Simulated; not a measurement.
**Al2InSb2As (zincblende [001] superlattice): a band-gap study from PBEsol to G0W0 at the band limit**

Wanted: the gap of Al2InSb2As (zincblende [001] superlattice) by functionals, hybrids and G0W0, carried to the basis limit, with what remains uncertain.

Calculated with an electronic-structure code; density functionals, hybrids, G0W0, plane waves, PAW.

## 1. Starting point

The cell holds 12 atoms: 2 In, 2 As, 4 Al and 4 Sb. Its edges and angles: a = 4.346 Å, b = 4.330 Å, c = 18.345 Å, α = 90.0°, β = 90.0°, γ = 90.0°. It derives from InAs. Regions: InAs, 4 atoms (2 In and 2 As); AlSb, 8 atoms (4 Al and 4 Sb). The structure's axis is c.

The structure was relaxed with PBEsol. The runs that relaxed it are not among those shown. Spin-orbit coupling is left out unless a step names it.

## 2. PBEsol bands

The cheap functional maps the bands first; the places of the edges decide which points the dearer methods must see.

This step: DFT, PBEsol, plane waves, PAW; PAW set soft_1.

Input file input.yaml:

```yaml
crystal:
  lattice:
    - [4.3461366241, 0.0, 0.0]
    - [0.0, 4.3295074233, 0.0]
    - [0.0, 0.0, 18.3449029213]
  atoms:
    - { symbol: In, position: [0.0, 0.0, 0.0484018923] }
    - { symbol: As, position: [0.5, 0.0, 0.1303453711] }
    - { symbol: In, position: [0.5, 0.5, 0.2128418106] }
    - { symbol: As, position: [0.0, 0.5, 0.2957213601] }
    - { symbol: Al, position: [0.0, 0.0, 0.3660373664] }
    - { symbol: Sb, position: [0.5, 0.0, 0.4495942021] }
    - { symbol: Al, position: [0.5, 0.5, 0.5336805127] }
    - { symbol: Sb, position: [0.0, 0.5, 0.6176473286] }
    - { symbol: Al, position: [0.0, 0.0, 0.7019290415] }
    - { symbol: Sb, position: [0.5, 0.0, 0.7858660113] }
    - { symbol: Al, position: [0.5, 0.5, 0.8703319099] }
    - { symbol: Sb, position: [0.0, 0.5, 0.9532408047] }
kpoints:
  mp_grid: { grid: [6, 6, 2] }
  band_path:
    path:
      - [[0.0, 0.0, 0.0], [0.5, 0.0, 0.0], [0.5, 0.5, 0.0], [0.0, 0.5, 0.0], [0.0, 0.0, 0.0], [0.0, 0.0, 0.5], [0.5, 0.0, 0.5], [0.5, 0.5, 0.5], [0.0, 0.5, 0.5], [0.0, 0.0, 0.5]]
      - [[0.5, 0.0, 0.0], [0.5, 0.0, 0.5]]
      - [[0.0, 0.5, 0.0], [0.0, 0.5, 0.5]]
      - [[0.5, 0.5, 0.0], [0.5, 0.5, 0.5]]
    npoints: 10
hamiltonian:
  xc: pbesol
  pseudopotentials: { kind: paw, paw: { folder: soft_1 }, xc_functional: pbe }
scf:
  occupations: { method: fermi_dirac, width: 0.02 }
  n_extra_bands: 8
output:
  eigenvalues: true
  write_density: true
  write_potential: true
  elf: true
  volumetric_format: npy
```

On the command line:

```console
$ dft run input.yaml --threads 3 --pin off --max-ram 92160MiB --backend cuda --events-out ev --progress --plain --runs-dir out --devices 1 --max-vram 13GiB
```

Numbers of over 12 decimals in the logs are rounded to 6 here.

Output:

```text
scf.n_extra_bands = 8 over 64 filled bands (N_el = 128.0): the run solves 72 bands
GPUs: using 1 of 1 available (devices: 1).
Engine: dft, x86_64-unknown-linux-gnu
Pseudopotentials: kind: paw
Pseudopotential: In, paw, valence charge 13, recommended cutoff 420 eV (normal), soft_1/In.paw
Pseudopotential: As, paw, valence charge 15, recommended cutoff 420 eV (normal), soft_1/As.paw
Pseudopotential: Al, paw, valence charge 3, recommended cutoff 420 eV (normal), soft_1/Al.paw
Pseudopotential: Sb, paw, valence charge 15, recommended cutoff 420 eV (normal), soft_1/Sb.paw
Functional definition: PBEsol
  exchange = pbesol_x
  correlation = pbesol_c
device memory: the entry about to start is reckoned to put 6.3 GiB on a device that reports 52.9 GiB free (of which the cap on the GPU budget leaves the run 13.0 GiB)
GPU FFT provider: cuFFT
GPU libraries: cuBLAS 13.8.2, cuFFT 12.4.0, cuSOLVER 12.3.4
Crystal: 12 atoms, lattice volume = 345.189 Å³
Basis set: ecut = 420 eV, 6761 PW (Γ)
Bands: 72, of which v1, the nominal top of the filled ones, is band 64 counted from 1 (63 counted from 0)
Symmetry: 4 space group operations
Space group: Pmm2 (ITA 25), of the structure as read, at distance tolerance 7.0e-5 Å
k-points: 32 of 72
Non-local potential: In, projectors of the file, l = 0: 2, l = 1: 2, l = 2: 2, l = 3: 1
Non-local potential: As, projectors of the file, l = 0: 2, l = 1: 2, l = 2: 3, l = 3: 1
Non-local potential: Al, projectors of the file, l = 0: 2, l = 1: 2, l = 2: 1
Non-local potential: Sb, projectors of the file, l = 0: 2, l = 1: 2, l = 2: 2, l = 3: 1
PAW form: soft (Blöchl's): semilocal exchange-correlation on the pseudo side does not see the compensation charge
PAW frozen core: In, regenerated for the run's functional, and the local potential with it (the file was generated under x = pbe(κ = 0.804, μ = 0.219515), c = pbe(β = 0.066725))
PAW frozen core: As, regenerated for the run's functional, and the local potential with it (the file was generated under x = pbe(κ = 0.804, μ = 0.219515), c = pbe(β = 0.066725))
PAW frozen core: Al, regenerated for the run's functional, and the local potential with it (the file was generated under x = pbe(κ = 0.804, μ = 0.219515), c = pbe(β = 0.066725))
PAW frozen core: Sb, regenerated for the run's functional, and the local potential with it (the file was generated under x = pbe(κ = 0.804, μ = 0.219515), c = pbe(β = 0.066725))
PAW one-centre angular grid: In, 590 points (default); XC on 64 Gauss nodes
PAW one-centre angular grid: As, 590 points (default); XC on 64 Gauss nodes
PAW one-centre angular grid: Al, 110 points (default); XC on 64 Gauss nodes
PAW one-centre angular grid: Sb, 590 points (default); XC on 64 Gauss nodes
Initial density: superposition of atomic densities (chi_scale 0.1, normalization cell, long waves kept (reshape's long-wave potential 0.45 eV rms))
Initial wavefunctions: pseudopotential atomic-orbital guess
GPU buffer pool allocated for 112500 grid points (all kernels)
GPU transforms: local potential and band sums: pruned to the plane-wave sphere, on 30×30×125
Functional: x = pbesol(κ = 0.804, μ = 0.123457), c = pbesol(β = 0.046)
SCF iter   1: F=—  HF=-48410.414416 eV  |F-HF|=—  |Δ(HF+E_count)|=         —  Δρ=2.79e-2  dr2=4.74e0  ethr=3.10e-3  ⟨swp⟩=7.3  Hψ=9750  notcnv=0
preconditioner: auto → Resta (q_TF=auto, 2.313 Å⁻¹)  ε∞=3.9  [insulator: Δε(μ)=0.704 eV  Ē_g=9.754 eV  σ=0.020 eV  W_gap=1.00  n_scr=84 (ndim 8)  ℏωp=16.5 eV  f_vac=0.000  D(μ)=0.00/eV (n_scr^D=0)  ε∞_Penn≈3.9]
SCF iter   2: F=—  HF=-48409.819515 eV  |F-HF|=—  |Δ(HF+E_count)|=   5.95e-1  Δρ=1.66e-2  dr2=1.05e0  ethr=3.10e-3  ⟨swp⟩=2.9  Hψ=3029  notcnv=0  defer=80
SCF iter   3: F=—  HF=-48409.647080 eV  |F-HF|=—  |Δ(HF+E_count)|=   1.72e-1  Δρ=7.58e-3  dr2=2.77e-1  ethr=8.21e-4  ⟨swp⟩=2.7  Hψ=2735  notcnv=0  defer=82
SCF iter   4: F=—  HF=-48409.605639 eV  |F-HF|=—  |Δ(HF+E_count)|=   4.14e-2  Δρ=1.07e-3  dr2=6.69e-3  ethr=2.17e-4  ⟨swp⟩=2.9  Hψ=4032  notcnv=0  defer=88
SCF iter   5: F=—  HF=-48409.608247 eV  |F-HF|=—  |Δ(HF+E_count)|=   2.61e-3  Δρ=4.38e-4  dr2=1.13e-3  ethr=5.23e-6  ⟨swp⟩=2.0  Hψ=4532  notcnv=0  defer=88
SCF iter   6: F=—  HF=-48409.609032 eV  |F-HF|=—  |Δ(HF+E_count)|=   7.85e-4  Δρ=1.45e-4  dr2=2.08e-4  ethr=8.85e-7  ⟨swp⟩=2.0  Hψ=4277  notcnv=0  defer=88
SCF iter   7: F=—  HF=-48409.608658 eV  |F-HF|=—  |Δ(HF+E_count)|=   3.74e-4  Δρ=5.50e-5  dr2=1.74e-5  ethr=1.63e-7  ⟨swp⟩=2.0  Hψ=4264  notcnv=0  defer=88
SCF iter   8: F=—  HF=-48409.609201 eV  |F-HF|=—  |Δ(HF+E_count)|=   5.43e-4  Δρ=1.70e-5  dr2=8.42e-6  ethr=1.36e-8  ⟨swp⟩=2.0  Hψ=2998  notcnv=0  defer=88
SCF iter   9: F=—  HF=-48409.609201 eV  |F-HF|=—  |Δ(HF+E_count)|=   1.38e-7  Δρ=6.82e-6  dr2=4.81e-7  ethr=6.58e-9  ⟨swp⟩=2.0  Hψ=4264  notcnv=0  defer=88
SCF iter  10: F=-48409.609201 eV  HF=-48409.609201 eV  |F-HF|=2.94e-8  |Δ(HF+E_count)|=   1.10e-7  Δρ=2.22e-6  dr2=2.44e-8  ethr=7.81e-11  ⟨swp⟩=11.2  Hψ=8932  notcnv=0
SCF 1 converged in 10 iterations: F = -48409.609201 eV  dr2 = 2.44e-8
[...]
device memory: the entry about to start is reckoned to put 5.4 GiB on a device that reports 52.3 GiB free (of which the cap on the GPU budget leaves the run 13.0 GiB)
NSCF: frozen V_eff on 124 k-points
SCF converged after 10 iterations
Free energy (F): -48409.609201 eV
Harris-Foulkes:  -48409.609201 eV  (|F-HF|=2.94e-8)
Internal energy: -48409.609201 eV  (E = F + TS)
E sigma→0 (E₀):  -48409.609201 eV
Entropy (-TS):   -0.000000 eV (-0.000 meV/atom)
Fermi energy:    6.971411 eV
--- Per-component energies (eV) ---
  E_band       = -1489.710032
  E_kinetic    = 1377.686120
  E_local      = -17619.940070  (includes V_loc(G=0)·N_el)
  E_nonlocal   = 1487.004494
  E_hartree    = 8157.061022
  E_xc         = -959.301145
  E_vxc        = -799.661745  (∫ρ·V_xc dr)
  E_paw        = -31930.365709  (= ΣΔE_a)
  E_vpaw       = -2248.919603  (= ΣTr[D̂ρ^β])
  E_aug_tail   = 0.000799  (compensation charges beyond the density's cutoff)
  E_ewald      = -8925.563355
  E_core_change = 3.808644  (= ΣΔE_core)
  E_smearing   = -0.000000  (= −TS)
  E_closure    = 0.000000  (closes the sum)
  Σ components = -48409.609201   (vs F -48409.609201, Δ=0.00e0)
--- Band table (eV; the first three rows and the last of 32) ---
  k-point 0: bands = [... 60 lower, 5.9112, 6.4985, 6.5395, 6.6861, 7.2545, 7.6374, 7.9233, 8.0129, ... 4 higher]
  k-point 1: bands = [... 60 lower, 6.1368, 6.1967, 6.3311, 6.5796, 7.6109, 7.7453, 7.9597, 8.1115, ... 4 higher]
  k-point 2: bands = [... 60 lower, 5.8112, 5.9401, 6.0250, 6.4529, 7.9658, 8.0343, 8.4047, 8.5337, ... 4 higher]
  k-point 31: bands = [... 60 lower, 4.1681, 4.1926, 4.2109, 4.2379, 8.1342, 8.1555, 8.3053, 8.3133, ... 4 higher]
```

It took 16 s on 1 × NVIDIA H100 80GB HBM3 (shared by 6 runs) with 3 threads of AMD EPYC 7R13 (Zen 3), shared host; peak memory 1.3 GiB.

In the SCF lines HF is the Harris–Foulkes energy and dr2 the Hartree energy of the density residual, in eV; the loop may stop once dr2 is under the threshold and the program's other checks hold. Hψ counts applications of the Hamiltonian.

Numbers from this step:

```yaml
filled_bands: 64
gap: 0.5684 eV
valence_top_at: Γ
conduction_bottom_at: Γ
least_direct_gap: 0.5684 eV
```

The gap is direct, at Γ.

The electronic bands at the labelled points (eV, zero at the top of the highest nominally filled band):

| point | band 61 | band 62 | band 63 | band 64 | band 65 | band 66 | band 67 | band 68 |
| --- | --- | --- | --- | --- | --- | --- | --- | --- |
| Γ | -0.77 | -0.19 | -0.15 | 0.00 | 0.57 | 0.95 | 1.24 | 1.33 |
| halfway | -0.84 | -0.77 | -0.70 | -0.14 | 1.18 | 1.28 | 1.70 | 1.86 |
| X | -1.04 | -1.03 | -1.00 | -0.42 | 1.17 | 1.29 | 1.62 | 1.71 |
| halfway | -1.78 | -1.76 | -1.72 | -1.64 | 1.89 | 1.89 | 2.07 | 2.10 |
| S | -2.35 | -2.35 | -2.34 | -2.32 | 1.09 | 1.10 | 1.36 | 1.43 |
| halfway | -1.81 | -1.78 | -1.71 | -1.69 | 1.79 | 1.93 | 2.00 | 2.08 |
| Y | -1.08 | -1.06 | -1.04 | -1.00 | 1.14 | 1.28 | 1.66 | 1.73 |
| halfway | -0.88 | -0.85 | -0.72 | -0.36 | 1.11 | 1.47 | 1.64 | 1.93 |
| Γ | -0.77 | -0.19 | -0.15 | 0.00 | 0.57 | 0.95 | 1.24 | 1.33 |
| halfway | -0.66 | -0.52 | -0.22 | -0.05 | 0.84 | 0.96 | 1.21 | 1.39 |
| Z | -0.55 | -0.49 | -0.35 | -0.11 | 0.92 | 1.06 | 1.27 | 1.43 |
| halfway | -0.88 | -0.82 | -0.61 | -0.17 | 1.16 | 1.41 | 1.73 | 1.92 |
| U | -1.04 | -1.03 | -1.00 | -0.42 | 0.87 | 0.94 | 1.88 | 2.13 |
| halfway | -1.91 | -1.77 | -1.72 | -1.70 | 1.72 | 1.78 | 1.86 | 1.93 |
| R | -2.52 | -2.49 | -2.48 | -2.45 | 1.45 | 1.47 | 1.62 | 1.63 |
| halfway | -1.92 | -1.90 | -1.75 | -1.72 | 1.62 | 1.79 | 1.87 | 1.96 |
| T | -1.06 | -1.04 | -1.04 | -1.00 | 0.85 | 0.92 | 2.08 | 2.08 |
| halfway | -0.88 | -0.79 | -0.59 | -0.46 | 1.12 | 1.61 | 1.68 | 1.91 |
| Z | -0.55 | -0.49 | -0.35 | -0.11 | 0.92 | 1.06 | 1.27 | 1.43 |
| jump to X | -1.04 | -1.03 | -1.00 | -0.42 | 1.17 | 1.29 | 1.62 | 1.71 |
| halfway | -1.04 | -1.03 | -1.00 | -0.42 | 1.00 | 1.08 | 1.77 | 1.93 |
| U | -1.04 | -1.03 | -1.00 | -0.42 | 0.87 | 0.94 | 1.88 | 2.13 |
| jump to Y | -1.08 | -1.06 | -1.04 | -1.00 | 1.14 | 1.28 | 1.66 | 1.73 |
| halfway | -1.08 | -1.06 | -1.04 | -1.00 | 0.98 | 1.06 | 1.89 | 1.91 |
| T | -1.06 | -1.04 | -1.04 | -1.00 | 0.85 | 0.92 | 2.08 | 2.08 |
| jump to S | -2.35 | -2.35 | -2.34 | -2.32 | 1.09 | 1.10 | 1.36 | 1.43 |

Valence density in the ca plane at fractional y = 0.000, with atoms of In and As and Al and Sb within 0.2 Å of it. It is the smooth field of the valence electrons, not physical close to the nuclei.

Ten steps, logarithmic in the rise over the least value, from '0' (0 e/Å³) to '9' (25 e/Å³), each cell a mean:
```
36763100000000000010000000000000110000000001
13432110000000001111100000000001111100000000
01112221000000001122210000000001122210000000
00113663100000001236631000000001246531000000
00025995200000001258852100000001268852000000
00124884100000001257752000000001257741000000
00112332100000001124421000000001234421000000
12222111000000001122110000000001122110000000
25642100000000000111000000000000111000000001
47763100000000000010000000000000010000000001
```
Columns run along c (18.3 Å), rows up along a (4.3 Å). Atoms in or near the plane, at fractional coordinates: In at (0.05, 0.00), As at (0.13, 0.50), Al at (0.37, 0.00), Sb at (0.45, 0.50), Al at (0.70, 0.00), Sb at (0.79, 0.50).

Electrostatic potential energy in the ca plane at fractional y = 0.000, with atoms of In and As and Al and Sb within 0.2 Å of it. With pseudopotentials it is smooth inside the atoms' cores, unlike the true potential.

Ten even steps from '0' (-32 eV) to '9' (11 eV), each cell a mean:
```
30004899999998568668999999998578579999999998
63247899999999755678899999998755688999999999
88787668999999988875579999999888865579999999
99985665899999999720027999999998610038999999
99976996799999999600005999999998400016999999
99975995799999999610006999999998500017999999
99886556899999998842148999999998741258999999
86568889999999876787789999999876777789999999
51026899999998656578999999998656589999999998
20004899999998589668999999997599579999999998
```
Columns run along c (18.3 Å; values clipped at the 3rd and 97th percentile), rows up along a (4.3 Å). Atoms in or near the plane, at fractional coordinates: In at (0.05, 0.00), As at (0.13, 0.50), Al at (0.37, 0.00), Sb at (0.45, 0.50), Al at (0.70, 0.00), Sb at (0.79, 0.50).

## 3. PBEsol+SOC

The many-body steps leave out spin-orbit coupling, so its effect is taken from a two-component run, with twice the bands.

This step: DFT, PBEsol with spin-orbit coupling, plane waves, PAW; PAW set soft_1.

input.yaml, the sections that differ from step 2:

```yaml
kpoints:
  mp_grid: { grid: [6, 6, 2] }
  band_path:
    path:
      - [0.0, 0.0, 0.0]
      - [0.5, 0.0, 0.0]
      - [0.5, 0.5, 0.0]
      - [0.0, 0.5, 0.0]
      - [0.0, 0.0, 0.5]
      - [0.5, 0.0, 0.5]
      - [0.5, 0.5, 0.5]
      - [0.0, 0.5, 0.5]
    npoints: 1
hamiltonian:
  xc: pbesol
  pseudopotentials: { kind: paw_fr, paw: { folder: soft_1 }, xc_functional: pbe }
scf:
  occupations: { method: fermi_dirac, width: 0.02 }
  n_extra_bands: 16
magnetization:
  noncollinear: true
  spin_orbit: true
# crystal, output: as in step 2
```

Output:

```text
[...]
GPUs: using 1 of 1 available (devices: 1).
[...]
non-collinear run that drives no moment, with spin-orbit: no starting moment large enough to seed its density (crystal.atoms[].spin), no starting occupations that ask for one, no magnetisation constraint and no magnetic field, so the semilocal B_xc is pinned to zero
[...]
GPU FFT provider: cuFFT
[...]
k-point 0: bands = [... 124 lower, 6.6969, 6.6969, 6.8299, 6.8299, 7.2620, 7.2620, 7.6383, 7.6383, ... 12 higher]
  k-point 1: bands = [... 124 lower, 6.3839, 6.3839, 6.6613, 6.6613, 7.6108, 7.6108, 7.7534, 7.7534, ... 12 higher]
  k-point 2: bands = [... 124 lower, 6.0596, 6.0671, 6.4970, 6.5107, 7.9667, 7.9668, 8.0295, 8.0373, ... 12 higher]
  k-point 31: bands = [... 124 lower, 4.3001, 4.3001, 4.3216, 4.3216, 8.1302, 8.1302, 8.1510, 8.1510, ... 12 higher]
[key lines of the parts left out:]
SCF converged after 10 iterations
Magnetization: |M| = 0.0000 μB,  M = (+0.0000, +0.0000, +0.0000) μB
Free energy (F): -48423.033633 eV
Fermi energy:    7.045959 eV
```

Elapsed: 20 s, on 1 × NVIDIA H100 80GB HBM3 (shared by 6 runs) with 3 threads; peak memory 2.3 GiB; 33 s of CPU time.

Numbers from this step:

- gap: 0.4320 eV
- valence top at: Γ
- conduction bottom at: Γ
- least direct gap: 0.4320 eV

The gap stands −0.14 eV against PBEsol.

## 4. HSE06

The screened hybrid is the usual rung above semilocal functionals: a quarter of exact exchange, cut off beyond a few ångström.

This step: DFT, HSE06, plane waves, PAW; PAW set soft_1.

Changes to input.yaml since step 3:

```diff
@@ -19,3 +19,3 @@
 kpoints:
-  mp_grid: { grid: [6, 6, 2] }
+  mp_grid: { grid: [4, 4, 2] }
   band_path:
@@ -32,15 +32,8 @@
 hamiltonian:
-  xc: pbesol
-  pseudopotentials: { kind: paw_fr, paw: { folder: soft_1 }, xc_functional: pbe }
+  xc: hse06
+  pseudopotentials: { kind: paw, paw: { folder: soft_1 } }
 scf:
-  occupations: { method: fermi_dirac, width: 0.02 }
-  n_extra_bands: 16
-magnetization:
-  noncollinear: true
-  spin_orbit: true
+  occupations: { method: fixed }
+  n_extra_bands: 8
 output:
   eigenvalues: true
-  write_density: true
-  write_potential: true
-  elf: true
-  volumetric_format: npy
```

Output:

```text
[...]
GPUs: using 1 of 1 available (devices: 1).
[...]
davidson cushion auto → on  (no smearing: the cushion is to keep the highest requested band from converging to the state above it; pin scf.eigensolver.cushion to override)
[...]
GPU FFT provider: cuFFT
GPU libraries: cuBLAS 13.8.2, cuFFT 12.4.0, cuSOLVER 12.3.4
Crystal: 12 atoms, lattice volume = 345.189 Å³
Basis set: ecut = 420 eV, 6761 PW (Γ)
[...]
E sigma→0 (E₀):  -49028.240834 eV
Fermi energy:    6.455912 eV
[...]
--- Band table (eV; the first three rows and the last of 18) ---
  k-point 0: bands = [... 60 lower, 5.6250, 6.2668, 6.2858, 6.4559, 7.7667, 8.0399, 8.3135, 8.4325, ... 4 higher]
  k-point 1: bands = [... 60 lower, 5.8552, 5.9140, 6.0767, 6.3527, 8.0156, 8.1381, 8.3530, 8.5278, ... 4 higher]
  k-point 2: bands = [... 60 lower, 5.5295, 5.5304, 5.6990, 6.0519, 8.2493, 8.6022, 8.7848, 9.0644, ... 4 higher]
  k-point 17: bands = [... 60 lower, 3.7313, 3.7540, 3.7779, 3.8186, 8.5429, 8.5662, 8.7066, 8.7194, ... 4 higher]
[key lines of the parts left out:]
Free energy (F): -49028.240834 eV
```

Run time: 92 s. Hardware: 1 × NVIDIA H100 80GB HBM3 (shared by 6 runs) with 3 threads; peak memory 2 GiB; 2.7 min of CPU time.

This step gave:

| Item | Value |
| --- | --- |
| gap | 1.311 eV |
| valence top at | Γ |
| conduction bottom at | Γ |
| least direct gap | 1.311 eV |

The gap stands +0.74 eV against PBEsol.

## 5. G0W0, 4×4×2 mesh, 364 empty bands, screening to 60 eV, PAW set soft_1 files

G0W0 replaces the xc potential by the self-energy, built once from these orbitals. Only a window of levels is corrected, while the sums run over the empty bands that the input names. This step takes PAW set soft_1 files.

This step: G0W0 on PBEsol, plane waves, PAW; PAW set soft_1.

Changes to input.yaml since step 4:

```diff
@@ -20,20 +20,12 @@
   mp_grid: { grid: [4, 4, 2] }
-  band_path:
-    path:
-      - [0.0, 0.0, 0.0]
-      - [0.5, 0.0, 0.0]
-      - [0.5, 0.5, 0.0]
-      - [0.0, 0.5, 0.0]
-      - [0.0, 0.0, 0.5]
-      - [0.5, 0.0, 0.5]
-      - [0.5, 0.5, 0.5]
-      - [0.0, 0.5, 0.5]
-    npoints: 1
 hamiltonian:
-  xc: hse06
-  pseudopotentials: { kind: paw, paw: { folder: soft_1 } }
+  xc: pbesol
+  pseudopotentials: { kind: paw, paw: { folder: soft_1 }, xc_functional: pbe }
 scf:
   occupations: { method: fixed }
-  n_extra_bands: 8
-output:
-  eigenvalues: true
+gw:
+  n_empty_bands: 364
+  ecut_chi: 60
+  qp_bands: [v4, c4]
+  qp_kpoints: band_edges
+  screening: { model: contour_deformation }
```

Output:

```text
GPUs: using 1 of 1 available (devices: 1).
[...]
GPU FFT provider: cuFFT
GPU libraries: cuBLAS 13.8.2, cuFFT 12.4.0, cuSOLVER 12.3.4
Crystal: 12 atoms, lattice volume = 345.189 Å³
Basis set: ecut = 420 eV, 6761 PW (Γ)
Bands: 77, of which v1, the nominal top of the filled ones, is band 64 counted from 1 (63 counted from 0)
Symmetry: 4 space group operations
[...]
k-points: 18 of 32
[...]
0    68      8.0181    -6.7471    -3.5739   -10.5792  0.7610     8.2795     8.2763  root
[...]
17    65      8.1367    -5.7868    -3.5446    -9.5157  0.7622     8.3224     8.3210  root
    17    66      8.1582    -5.7921    -3.5327    -9.5104  0.7630     8.3453     8.3438  root
    17    67      8.3116    -7.2533    -3.4343   -10.9625  0.7607     8.5900     8.5864  root
    17    68      8.3187    -6.1789    -3.5222    -9.8965  0.7664     8.5156     8.5140  root
[key lines of the parts left out:]
SCF converged after 10 iterations
Free energy (F): -48409.382961 eV
Fermi energy:    6.697307 eV
```

Wall time 83 s (1 × NVIDIA H100 80GB HBM3 (shared by 6 runs) with 3 threads); peak memory 2.5 GiB.

Numbers from this step:

```
bands summed                                 : 428
RPA ε∞ on this mesh (eigenvalues)            : 18.38, 23.87, 28.92
plane waves in the screening matrix          : 347
G0W0 gap on the mesh                         : 1.173 eV
k of the valence top                         : 0, 0, 0
k of the conduction bottom                   : 0, 0, 0
starting gap on the mesh                     : 0.5645 eV
least direct G0W0 gap on the computed points : 1.173 eV
```

The gap on the mesh goes from 0.56 eV to 1.17 eV, a correction of +0.61 eV. Between the two edge states, bare exchange in place of the xc potential would open the gap by 4.78 eV, and correlation takes back 4.17 eV.

[end of part 1 of 2]

[Paths, hosts, dates, memory and timing lines, banners, echoed tables and standing remarks are left out of the program output.]

[Logs are printed without paths, hosts, clocks, repeated set-up lines and the standing remarks that a program may print on its own settings, such as how far it seeks lower states.]

[Runs of the session that timed out or met a known fault of the program may be left out.]

[Cells called generated may have been cut or substituted from an entry of the Crystallography Open Database or the Materials Project.]

[Hosts, paths, dates, database ids (printed as entryN), source tags and the programs' standing remarks are cut or masked in the printed files.]
